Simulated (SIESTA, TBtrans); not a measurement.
# benzoquinonedithiolate between adatoms on two Au(111) faces, 3 x 3 cell: electron transport

Aim: how much does the transmission of benzoquinonedithiolate between adatoms on two Au(111) faces, 3 x 3 cell hang on the level of theory, and what does each level cost? The current runs along the third cell vector; the first and last atoms are layers of the leads.

Method: PBE, numerical atomic orbitals (DZP), PseudoDojo norm-conserving files converted to PSML; other levels are named step by step, in the first sound run; inputs show where later runs differ, in SIESTA 5.4.2 and TBtrans 5.4.2.

### Step 1. The structure

The cell holds 86 atoms: 74 Au, 2 S, 2 H, 6 C and 2 O. Cell: a = 8.846 Å, b = 8.846 Å, c = 31.278 Å, α = 90.0°, β = 90.0°, γ = 60.0°. Regions: left electrode layer, 27 atoms (27 Au); scattering region, 32 atoms (20 Au, 2 S, 2 H, 6 C and 2 O); right electrode layer, 27 atoms (27 Au). The structure's axis is c.

As a file:

```xyz
86
Lattice="8.8459 0.0000 0.0000 4.4230 7.6608 0.0000 0.0000 0.0000 31.2776" Properties=species:S:1:pos:R:3 pbc="T T T"
Au    0.0000    0.0000    1.2038
Au    1.4743    2.5536    1.2038
Au    2.9486    5.1072    1.2038
Au    2.9486    0.0000    1.2038
Au    4.4230    2.5536    1.2038
Au    5.8973    5.1072    1.2038
Au    5.8973    0.0000    1.2038
Au    7.3716    2.5536    1.2038
Au    8.8459    5.1072    1.2038
Au    1.4743    0.8512    3.6113
Au    2.9486    3.4048    3.6113
Au    4.4230    5.9584    3.6113
Au    4.4230    0.8512    3.6113
Au    5.8973    3.4048    3.6113
Au    7.3716    5.9584    3.6113
Au    7.3716    0.8512    3.6113
Au    8.8459    3.4048    3.6113
Au   10.3202    5.9584    3.6113
Au    2.9486    1.7024    6.0189
Au    4.4230    4.2560    6.0189
Au    5.8973    6.8096    6.0189
Au    5.8973    1.7024    6.0189
Au    7.3716    4.2560    6.0189
Au    8.8459    6.8096    6.0189
Au    8.8459    1.7024    6.0189
Au   10.3202    4.2560    6.0189
Au   11.7945    6.8096    6.0189
Au    4.4230    2.5536    8.1857
S     3.4656    2.0008   10.2594
H     5.8087    3.3537   11.3010
C     4.0292    2.3262   11.8652
C     5.1692    2.9844   12.0950
O     2.1365    1.2334   12.8631
C     3.1910    1.8423   13.0010
C     5.6550    3.2649   13.4615
O     6.7095    3.8737   13.5994
C     3.6767    2.1227   14.3676
C     4.8167    2.7809   14.5973
H     3.0372    1.7535   15.1615
S     5.3804    3.1064   16.2032
Au    4.4230    2.5536   18.2769
Au    1.4743    0.8512   20.4437
Au    2.9486    3.4048   20.4437
Au    4.4230    5.9584   20.4437
Au    4.4230    0.8512   20.4437
Au    5.8973    3.4048   20.4437
Au    7.3716    5.9584   20.4437
Au    7.3716    0.8512   20.4437
Au    8.8459    3.4048   20.4437
Au   10.3202    5.9584   20.4437
Au    2.9486    1.7024   22.8512
Au    4.4230    4.2560   22.8512
Au    5.8973    6.8096   22.8512
Au    5.8973    1.7024   22.8512
Au    7.3716    4.2560   22.8512
Au    8.8459    6.8096   22.8512
Au    8.8459    1.7024   22.8512
Au   10.3202    4.2560   22.8512
Au   11.7945    6.8096   22.8512
Au    0.0000    0.0000   25.2588
Au    1.4743    2.5536   25.2588
Au    2.9486    5.1072   25.2588
Au    2.9486    0.0000   25.2588
Au    4.4230    2.5536   25.2588
Au    5.8973    5.1072   25.2588
Au    5.8973    0.0000   25.2588
Au    7.3716    2.5536   25.2588
Au    8.8459    5.1072   25.2588
Au    1.4743    0.8512   27.6663
Au    2.9486    3.4048   27.6663
Au    4.4230    5.9584   27.6663
Au    4.4230    0.8512   27.6663
Au    5.8973    3.4048   27.6663
Au    7.3716    5.9584   27.6663
Au    7.3716    0.8512   27.6663
Au    8.8459    3.4048   27.6663
Au   10.3202    5.9584   27.6663
Au    2.9486    1.7024   30.0739
Au    4.4230    4.2560   30.0739
Au    5.8973    6.8096   30.0739
Au    5.8973    1.7024   30.0739
Au    7.3716    4.2560   30.0739
Au    8.8459    6.8096   30.0739
Au    8.8459    1.7024   30.0739
Au   10.3202    4.2560   30.0739
Au   11.7945    6.8096   30.0739
```

### Step 2. Bulk run of the lead

The half-infinite leads enter through self-energies, which come from the Hamiltonian of one bulk principal layer. This run also gives the lead's Fermi level, to which the junction is matched.

Input file ELEC.fdf:

```
SystemLabel ELEC
NumberOfAtoms 27
NumberOfSpecies 5
%block ChemicalSpeciesLabel
  1 79 Au
  2 16 S
  3 1 H
  4 6 C
  5 8 O
%endblock ChemicalSpeciesLabel
LatticeConstant 1.0 Ang
%block LatticeVectors
  8.845906 0.000000 0.000000
  4.422953 7.660779 0.000000
  0.000000 0.000000 7.222652
%endblock LatticeVectors
AtomicCoordinatesFormat Ang
%block AtomicCoordinatesAndAtomicSpecies
  0.000000 0.000000 1.203775 1
  1.474318 2.553593 1.203775 1
  2.948635 5.107186 1.203775 1
  2.948635 0.000000 1.203775 1
  4.422953 2.553593 1.203775 1
  5.897271 5.107186 1.203775 1
  5.897271 0.000000 1.203775 1
  7.371588 2.553593 1.203775 1
  8.845906 5.107186 1.203775 1
  1.474318 0.851198 3.611326 1
  2.948635 3.404791 3.611326 1
  4.422953 5.958384 3.611326 1
  4.422953 0.851198 3.611326 1
  5.897271 3.404791 3.611326 1
  7.371588 5.958384 3.611326 1
  7.371588 0.851198 3.611326 1
  8.845906 3.404791 3.611326 1
  10.320223 5.958384 3.611326 1
  2.948635 1.702395 6.018877 1
  4.422953 4.255988 6.018877 1
  5.897271 6.809581 6.018877 1
  5.897271 1.702395 6.018877 1
  7.371588 4.255988 6.018877 1
  8.845906 6.809581 6.018877 1
  8.845906 1.702395 6.018877 1
  10.320223 4.255988 6.018877 1
  11.794541 6.809581 6.018877 1
%endblock AtomicCoordinatesAndAtomicSpecies
XC.Functional GGA
XC.Authors PBE
PAO.BasisSize DZP
PAO.EnergyShift 0.01 Ry
PAO.SplitNorm 0.15
Mesh.Cutoff 300 Ry
ElectronicTemperature 300 K
Spin non-polarized
MaxSCFIterations 200
SCF.MustConverge true
SCF.DM.Tolerance 0.0001
SCF.H.Tolerance 0.001 eV
SCF.Mixer.Method Pulay
SCF.Mixer.Weight 0.05
SCF.Mixer.History 10
WriteMullikenPop 1
%block kgrid.MonkhorstPack
  4 0 0 0.0
  0 4 0 0.0
  0 0 14 0.0
%endblock kgrid.MonkhorstPack
Diag.ParallelOverK true
TS.HS.Save true
TS.DE.Save true
```

Command:

```bash
$ OMP_NUM_THREADS=1 mpirun -n 4 siesta ELEC.fdf > dzp.lead.out
```

Output:

```text
[set-up: chosen lines alone; mixer, timer, moment and ruler lines and repeats of a warning are left out throughout]
                           *  WELCOME TO SIESTA  *
reinit: Reading from file ELEC.fdf
reinit: System Label: ELEC
Semicore shell(s) with  8 electrons included in the valence for Au
%block PAO.Basis                 # Define Basis set
# WARNING: This information might be incomplete!
Au                    5                    # Species label, number of l-shells
 n=5   0   1                         # n, l, Nzeta
   2.437
   1.000
 n=6   0   2                         # n, l, Nzeta
   6.130      4.444
   1.000      1.000
 n=5   1   1                         # n, l, Nzeta
   2.867
   1.000
 n=6   1   1                         # n, l, Nzeta
   6.130
   1.000
 n=5   2   2                         # n, l, Nzeta
   4.668      3.122
   1.000      1.000
S                     2                    # Species label, number of l-shells
 n=3   0   2                         # n, l, Nzeta
   4.449      3.085
   1.000      1.000
 n=3   1   2 P   1                   # n, l, Nzeta, Polarization, NzetaPol
   5.501      3.851
   1.000      1.000
H                     1                    # Species label, number of l-shells
 n=1   0   2 P   1                   # n, l, Nzeta, Polarization, NzetaPol
   5.233      3.529
   1.000      1.000
C                     2                    # Species label, number of l-shells
 n=2   0   2                         # n, l, Nzeta
   4.484      3.048
   1.000      1.000
 n=2   1   2 P   1                   # n, l, Nzeta, Polarization, NzetaPol
   5.436      3.692
   1.000      1.000
O                     2                    # Species label, number of l-shells
 n=2   0   2                         # n, l, Nzeta
   3.532      2.299
   1.000      1.000
 n=2   1   2 P   1                   # n, l, Nzeta, Polarization, NzetaPol
   4.300      2.782
   1.000      1.000
%endblock PAO.Basis
siesta: System type = bulk
initatomlists: Number of atoms, orbitals, and projectors:     27   513   675
redata: Spin configuration                          = none
redata: Mesh Cutoff                                 =   300.0000 Ry
redata: Max. number of SCF Iter                     =      200
Total number of electrons:   513.000000
siesta: k-grid: Number of k-points = 124
Attempting to read DM from file... Failed...
InitMesh: MESH = 80 x 80 x 80 = 512000
InitMesh: Mesh cutoff (required, used) =   300.000   301.395 Ry
[...]
iscf     Eharris(eV)        E_KS(eV)     FreeEng(eV)     dDmax    Ef(eV) dHmax(eV)
   scf:    1  -108627.005085  -108759.407909  -108759.448964  1.796324  0.653290 11.994354
   scf:    2  -108798.777836  -108779.452378  -108779.488144  0.102115  0.378191 10.612743
   scf:    3  -108880.735139  -108849.945371  -108849.964465  0.660068 -1.448376  0.142286
   scf:    4  -108849.634711  -108849.823436  -108849.842462  0.023311 -1.532359  0.323848
   scf:    5  -108850.010333  -108849.955960  -108849.975327  0.023031 -1.576852  0.017772
   scf:    6  -108849.952146  -108849.954260  -108849.973635  0.001947 -1.564589  0.047842
   scf:    7  -108849.957882  -108849.956253  -108849.975537  0.001714 -1.565677  0.022636
   scf:    8  -108849.956871  -108849.956821  -108849.976017  0.002045 -1.568206  0.010495
mix: Pulay -- inversion failed, > SVD [rank/size] 3 / 7
   scf:    9  -108849.956893  -108849.956868  -108849.976076  0.000442 -1.566187  0.001778
   scf:   10  -108849.956864  -108849.956866  -108849.976079  0.000090 -1.566223  0.000473
SCF Convergence by DM+H criterion
max |DM_out - DM_in|         :     0.0000899296
max |H_out - H_in|      (eV) :     0.0004730189
SCF cycle converged after 10 iterations
[...]
siesta: E_KS(eV) =          -108849.9569
[...]
Max    0.017453    constrained
[...]
siesta: Final energy (eV):
siesta:  Band Struct. =  -16898.982549
siesta:       Kinetic =   31191.780470
siesta:       Hartree =   19979.681488
siesta:         Edftu =       0.000000
siesta:       Eso     =       0.000000
siesta:    Ext. field =       0.000000
siesta:         Exch. =  -18010.371969
siesta:         Corr. =   -1113.691169
siesta:     Bulk bias =       0.000000
siesta:   Exch.-corr. =  -19124.063138
siesta:  Ion-electron =  -74327.798215
siesta:       Ion-ion =  -66569.557471
siesta:       Ekinion =       0.000000
siesta: D3 dispersion =       0.000000
siesta:         Total = -108849.956866
siesta:         Fermi =      -1.566223
[...]
WARNING: BASIS_ENTHALPY and BASIS_HARRIS_ENTHALPY files are deprecated. They will be removed in future releases.
[...]
Mulliken Atomic Populations:
Atom #   charge [q] valence [e]  Species
     1    -0.000243   19.000243  Au
     2     0.000006   18.999994  Au
     3     0.000006   18.999994  Au
     4     0.000006   18.999994  Au
     5     0.000020   18.999980  Au
     6     0.000006   18.999994  Au
     7     0.000006   18.999994  Au
     8     0.000006   18.999994  Au
     9    -0.000070   19.000070  Au
    10     0.000094   18.999906  Au
    11     0.000011   18.999989  Au
    12     0.000094   18.999906  Au
    13     0.000011   18.999989  Au
    14     0.000011   18.999989  Au
    15     0.000065   18.999935  Au
    16     0.000094   18.999906  Au
    17     0.000065   18.999935  Au
    18     0.000065   18.999935  Au
    19    -0.000007   19.000007  Au
    20    -0.000007   19.000007  Au
    21    -0.000100   19.000100  Au
    22    -0.000007   19.000007  Au
    23     0.000023   18.999977  Au
    24     0.000023   18.999977  Au
    25    -0.000100   19.000100  Au
    26     0.000022   18.999978  Au
    27    -0.000100   19.000100  Au
--------------------
 Total     0.000000
[...]
Job completed
Job completed
```

It took 3 min on 4 MPI ranks of Arm Neoverse V1, shared host; peak memory 1.1 GiB.

Numbers from this step:

* free energy: -108849.9761 eV
* Fermi energy: -1.566 eV
* orbitals: 513
* largest coupling past the next principal layer: 0 eV

SIESTA lists orbital radii in bohr. The longest on the lead's atoms, 6.13 bohr, is 3.24 Å, so two such orbitals overlap up to 6.49 Å; the nearest atoms of layers two apart are 9.78 Å apart. The projectors of the pseudopotentials let the Hamiltonian reach a little farther than the overlap.

A principal layer may touch only the next one. The stored Hamiltonian has no element past the next layer.

[end of part 1 of 3]

[Logs are printed without paths, hosts, clocks, repeated set-up lines and the standing remarks that a program may print on its own settings, such as how far it seeks lower states.]

[Hosts, paths, dates, database ids (printed as entryN), source tags and the programs' standing remarks are cut or masked in the printed files.]

[The hand estimate by Mott's formula is printed only where it lies within 25 % of the full integral.]
